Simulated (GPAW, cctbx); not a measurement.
# Bonding in Ca2Bi2Se5 as X-rays see it

Question: by how much does bonding change the X-ray structure factors of Ca2Bi2Se5, how firmly does DFT give the change, and what does a routine refinement make of it?

The start was made by putting kin elements into a known structure type; the compound need not exist, or be stable, in this form. All numbers below are calculated.

**1. Find the equilibrium geometry**

The density hangs on the geometry, so cell and atoms are relaxed first, with the symmetry held. The cutoff is set higher than for the density because stress converges slowly with plane waves.

Settings: GPAW 26.7.0, PBE, 570 eV, 4×4×1 k-points (along the axes of the calculation cell), Fermi–Dirac width 0.05 eV, BFGS to 0.03 eV/Å.

```text
cell
1.0
     4.173000000    0.000000000    0.000000000
    -2.086500000    3.613924010    0.000000000
     0.000000000    0.000000000   16.663000000
Bi Se Ca
2 5 2
Direct
0.000000000 0.000000000 0.322600000
0.000000000 0.000000000 0.677400000
0.333333333 0.666666667 0.417000000
0.000000000 0.000000000 0.000000000
0.666666667 0.333333333 0.215100000
0.333333333 0.666666667 0.784900000
0.666666667 0.333333333 0.583000000
0.666666667 0.333333333 0.888200000
0.333333333 0.666666667 0.111800000
```

```console
$ OMP_NUM_THREADS=1 mpirun -n 4 gpaw python run.py > gpaw.log
```

```text
BFGS:    0      -40.466170        0.872056
BFGS:    1      -40.518741        0.699818
BFGS:    2      -40.681787        0.291048
BFGS:    3      -40.692222        0.342559
...
BFGS:   26      -40.764005        0.111662
BFGS:   27      -40.766701        0.073785
BFGS:   28      -40.768185        0.020177
cell  4.2082 4.2082 17.3730  90.00 90.00 120.00
volume 266.433 A^3, largest force 0.019 eV/A, largest stress 0.08 GPa
```

After 28 steps the volume has changed by +6.0 % and the energy by -0.302 eV; the largest stress left is 0.08 GPa. It took 2.7 min on 4 cores of AMD EPYC 9B45 (Zen 5) (shared host), peak memory 1.7 GiB.

Relaxed structure: P-3m1 (no. 164), a = 4.2082 Å, b = 4.2082 Å, c = 17.3730 Å, α = 90.00°, β = 90.00°, γ = 120.00°.

```
atom  mult.    x    y       z
 Bi1      2    0    0  0.3115
 Se1      2  1/3  2/3  0.3996
 Se2      1    0    0       0
 Se3      2  2/3  1/3  0.1969
 Ca1      2  2/3  1/3  0.9009
```

**2. Density and charge transfer**

X-rays see the whole electron density, so the PAW density is rebuilt with its core regions. Subtracting spherical free atoms from the same code cancels the cores and leaves the deformation density Δρ, the part due to bonding.

Settings: PBE, 450 eV, 5×5×1 k-points (along the axes of the calculation cell), Fermi–Dirac width 0.05 eV; primitive cell of 9 atoms.

```console
$ OMP_NUM_THREADS=1 mpirun -n 4 gpaw python run.py > gpaw.log
```

```text
|iter:   1|       0s |  -43.046426 | -0.05 |       |
|iter:   2|       0s |  -42.311875 | -1.14 | -1.18 |
|iter:   3|       1s |  -41.484013 | -1.31 | -1.21 |
...
|iter:  10|       3s |  -40.724048c| -6.41 | -3.86 |
|iter:  11|       4s |  -40.724050c| -7.12 | -4.35c|
|iter:  12|       4s |  -40.724050c| -7.83c| -4.75c|
```

```text
grid (42, 42, 180)  electrons 376.000  moved by bonding 1.982 e
deformation density beyond 0.5 A of the nuclei: max 0.083, min -0.071 e/A^3
atom        x       y       z   Voronoi charge  moment
Bi1    0.0000  0.0000  0.3115      0.416       0.00
Bi2    0.0000  0.0000  0.6885      0.416       0.00
Se3    0.3333  0.6667  0.3996     -0.219       0.00
Se4    0.0000  0.0000  0.0000     -0.265       0.00
Se5    0.6667  0.3333  0.1969     -0.283       0.00
Se6    0.3333  0.6667  0.8031     -0.283       0.00
Se7    0.6667  0.3333  0.6004     -0.219       0.00
Ca8    0.6667  0.3333  0.9009      0.219       0.00
Ca9    0.3333  0.6667  0.0991      0.219       0.00
mean inner potential of superposed free atoms 14.660 V
total magnetic moment 0.000 muB
```

Deformation density in a plane through the shortest contact of the Bi atom at the origin, in 0.01 e/Å³ (clipped at ±99); x from -1.6 to 4.5 Å, y from 2.4 down to -2.4 Å:

```text
  4   5  -2  -4  -2   0   0   0   0   0   0   0   0   0   0   0
  1   3   3   4   5   4   1   0   0   0   0   0   0   0   0   0
  0   1   4   7   7   4   1   0   0   0   0   0   0   0   0   0
 -1  -1   0   1   1  -1  -2  -1   0   0   0   0   0   0   0   0
 -1  -3  -4  -1   0  -3  -5  -1   2   2   0   1   3   1   0   0
  0  -3   0  -1   .   0  -3   1   5   4  -1   .   4   2   0   0
  2  -2   3   .   .   .  -1   2   8   4   .   .   .   1   0   0
  2  -2   1  -2   .  -1  -2   1   6   3  -5   .  -1   0   0   0
  1  -2  -4   1   3   0  -4  -1   3   3   2   3   4   2   0   0
  0  -2  -2  -2  -1  -2  -2  -1   1   2   5   7   6   3   0   0
 -1  -1   0   1   2   1   0  -1  -1   0   2   3   2  -1  -2  -1
 -1   0   2   3   4   3   2   0  -1  -3  -3  -1  -2  -5  -4   0
  0   2   3   2   1   2   2   2  -1  -4   1   2   1  -1  -4   3
```

Atoms in or within 0.15 Å of the plane: Bi (0.0, 0.0), Se (2.9, 0.0) Å. Dots mark points within about 0.45 Å of a nucleus; large values next to them are atomic features.

Se gains most (-0.25 e) and Bi loses most (+0.42 e), in averages over each element's sites; Se is the most electronegative element, but the order of the others doesn't follow electronegativity. Such charges fall far short of formal ones, since overlapping free atoms already put density on their neighbours. Along the shortest contact from the Bi atom at the map's origin, Bi–Se at 2.87 Å, Δρ is +0.06 e/Å³ at the midpoint and highest, +0.08, 1.67 Å from Bi (points within 0.5 Å of a nucleus left out): a modest build-up. At the midpoints of other shortest contacts it is +0.03 (Se–Ca, 2.96 Å) e/Å³. Point values carry grid noise of about 0.01 e/Å³. The run needed 12 iterations, 9.7 s.

**3. From the density to structure factors**

The Fourier components of Δρ, added to those of the free atoms, give the static X-ray structure factors; the Mott–Bethe relation turns them into the Fourier components V of the potential that fast electrons feel.

```text
static structure factors of the conventional cell: F in electrons, V (Mott-Bethe) in volts
   h  k  l      d  |F| table  |F| free   |F| DFT   change   |V| free  |V| DFT  change %
   0  0  1 17.3730    28.883    28.846    28.759   -0.088     0.883    0.428    -51.5
   0  0  2  8.6865   103.176   103.092   102.930   -0.163     2.250    2.461      9.4
   0  0  3  5.7910   133.556   133.427   133.110   -0.316     3.025    3.207      6.0
   0  0  4  4.3433    27.828    27.906    27.968    0.062     1.694    1.673     -1.2
   1  0  0  3.6444   104.987   104.860   104.501   -0.360     1.631    1.713      5.0
   1  0 -1  3.5668    27.849    27.802    27.576   -0.226     0.299    0.348     16.6
   1  0  1  3.5668    23.793    23.787    23.489   -0.298     0.874    0.939      7.5
   0  0  5  3.4746    24.928    24.838    24.107   -0.731     0.166    0.318     91.4
   1  0  2  3.3606    14.684    14.606    13.949   -0.657     0.108    0.236    118.3
   1  0 -2  3.3606   122.093   122.025   121.951   -0.074     2.450    2.465      0.6
   1  0  3  3.0844    83.389    83.286    83.080   -0.206     0.952    0.986      3.5
   1  0 -3  3.0844   281.767   281.795   282.395    0.600     7.983    7.885     -1.2
   0  0  6  2.8955    80.205    80.152    80.325    0.173     1.094    1.069     -2.3
   1  0  4  2.7918    24.987    25.004    25.019    0.015     0.642    0.640     -0.3
```

The largest X-ray change is -0.73 e on 005, 2.9 % of |F|. For electrons V goes as (Z − F)/g², so a change of F counts against Z − F, which is small at low angle and wherever the atoms' terms cancel: |V| of 102 moves by +118.3 % (0.11 to 0.24 V) against -4.5 % in |F|. The last three rows still change by up to 0.60 e; the table stops while the angles are still low. The tabulated Hartree–Fock atoms differ from the free DFT atoms by up to 0.13 e, so the choice of reference atom matters too.

**4. Convergence**

Cutoff and k-mesh: one is changed at a time, to find what the result needs.

```csv
run,ΔF 005 (e),ΔF 102 (e),ΔF 1 0 -3 (e),q(Se) (e),moved (e),time
450 eV 5×5×1,-0.731,-0.657,+0.600,-0.254,1.982,9.7 s
250 eV 5×5×1,-0.746,-0.673,+0.581,-0.253,1.905,5.6 s
350 eV 5×5×1,-0.734,-0.660,+0.595,-0.253,1.956,7.5 s
750 eV 5×5×1,-0.730,-0.657,+0.601,-0.253,1.991,16 s
450 eV 2×2×1,-0.685,-0.788,+0.694,-0.270,2.148,7 s
450 eV 4×4×1,-0.733,-0.659,+0.599,-0.254,1.986,9.3 s
```

Within 0.01 e of the base on all three: 350 eV 5×5×1, 450 eV 4×4×1 and 750 eV 5×5×1. The largest error, 0.131 e, comes with 450 eV 2×2×1. Times are from shared hosts.

**5. What a spherical-atom refinement makes of it**

Routine crystallography fits spherical atoms. To see the bias, intensities are simulated from tabulated atoms plus the DFT change ΔF, so that bonding alone can misfit (12268 reflections of the full sphere, merged to the counts below, to 0.45 Å, 1.5 % proportional noise plus counting noise, assumed isotropic U as listed, Δρ smeared by the mean U) and refined with cctbx over different ranges.

| range | data | R1 | GooF | U Bi1 (true 0.0068) | U Se1 (true 0.0097) | U Se2 (true 0.0097) | U Se3 (true 0.0097) | largest shift (Å) | Δρ max, min (e/Å³) |
| --- | --- | --- | --- | --- | --- | --- | --- | --- | --- |
| all data | 1283 | 0.0048 | 0.93 | 0.0068 | 0.0097 | 0.0097 | 0.0097 | 0.0002 | 0.47, -0.42 |
| low resolution, d > 0.84 | 232 | 0.0036 | 0.95 | 0.0068 | 0.0097 | 0.0097 | 0.0097 | 0.0005 | 0.19, -0.21 |
| high order, d < 0.75 | 963 | 0.0055 | 0.92 | 0.0068 | 0.0097 | 0.0097 | 0.0097 | 0.0002 | 0.47, -0.31 |
| occupancies free, d > 0.7 | 376 | 0.0038 | 0.96 | 0.0068 | 0.0096 | 0.0098 | 0.0098 | 0.0003 | 0.21, -0.22 |

With all data GooF is 0.93, so at this noise the bonding hardly shows; the top residual peak lies 0.86 Å from Se and 2.52 Å from Bi. No U is off by more than 3 s.u. at low resolution. With Bi1 held at 1 and the scale free, the other occupancies refine to Se1 0.999(0.001), Se2 1.001(0.002), Se3 1.001(0.001) and Ca1 1.000(0.003), within three s.u. of full.

**6. Answer**

Bonding moves 1.98 e in the primitive cell of Ca2Bi2Se5 and changes the structure factors of the conventional cell in the table above by at most 0.73 e (005, 2.9 %), and among reflections above 2 % of the strongest by up to 4.5 % (102). The shortest bond, Bi–Se, has Δρ = +0.06 e/Å³ at its midpoint. Within 0.01 e of the base on all three: 350 eV 5×5×1, 450 eV 4×4×1 and 750 eV 5×5×1. The largest error, 0.131 e, comes with 450 eV 2×2×1. With all data GooF is 0.93, so at this noise the bonding hardly shows. Limits: static density, frozen cores, no spin–orbit coupling.

[Outputs are excerpts: Python notices, other lines and further rows are left out; steps that failed or that the build refused (PBEsol, TPSS) are not shown.]

[Logs are printed without paths, hosts, clocks, repeated set-up lines and the standing remarks that a program may print on its own settings, such as how far it seeks lower states.]
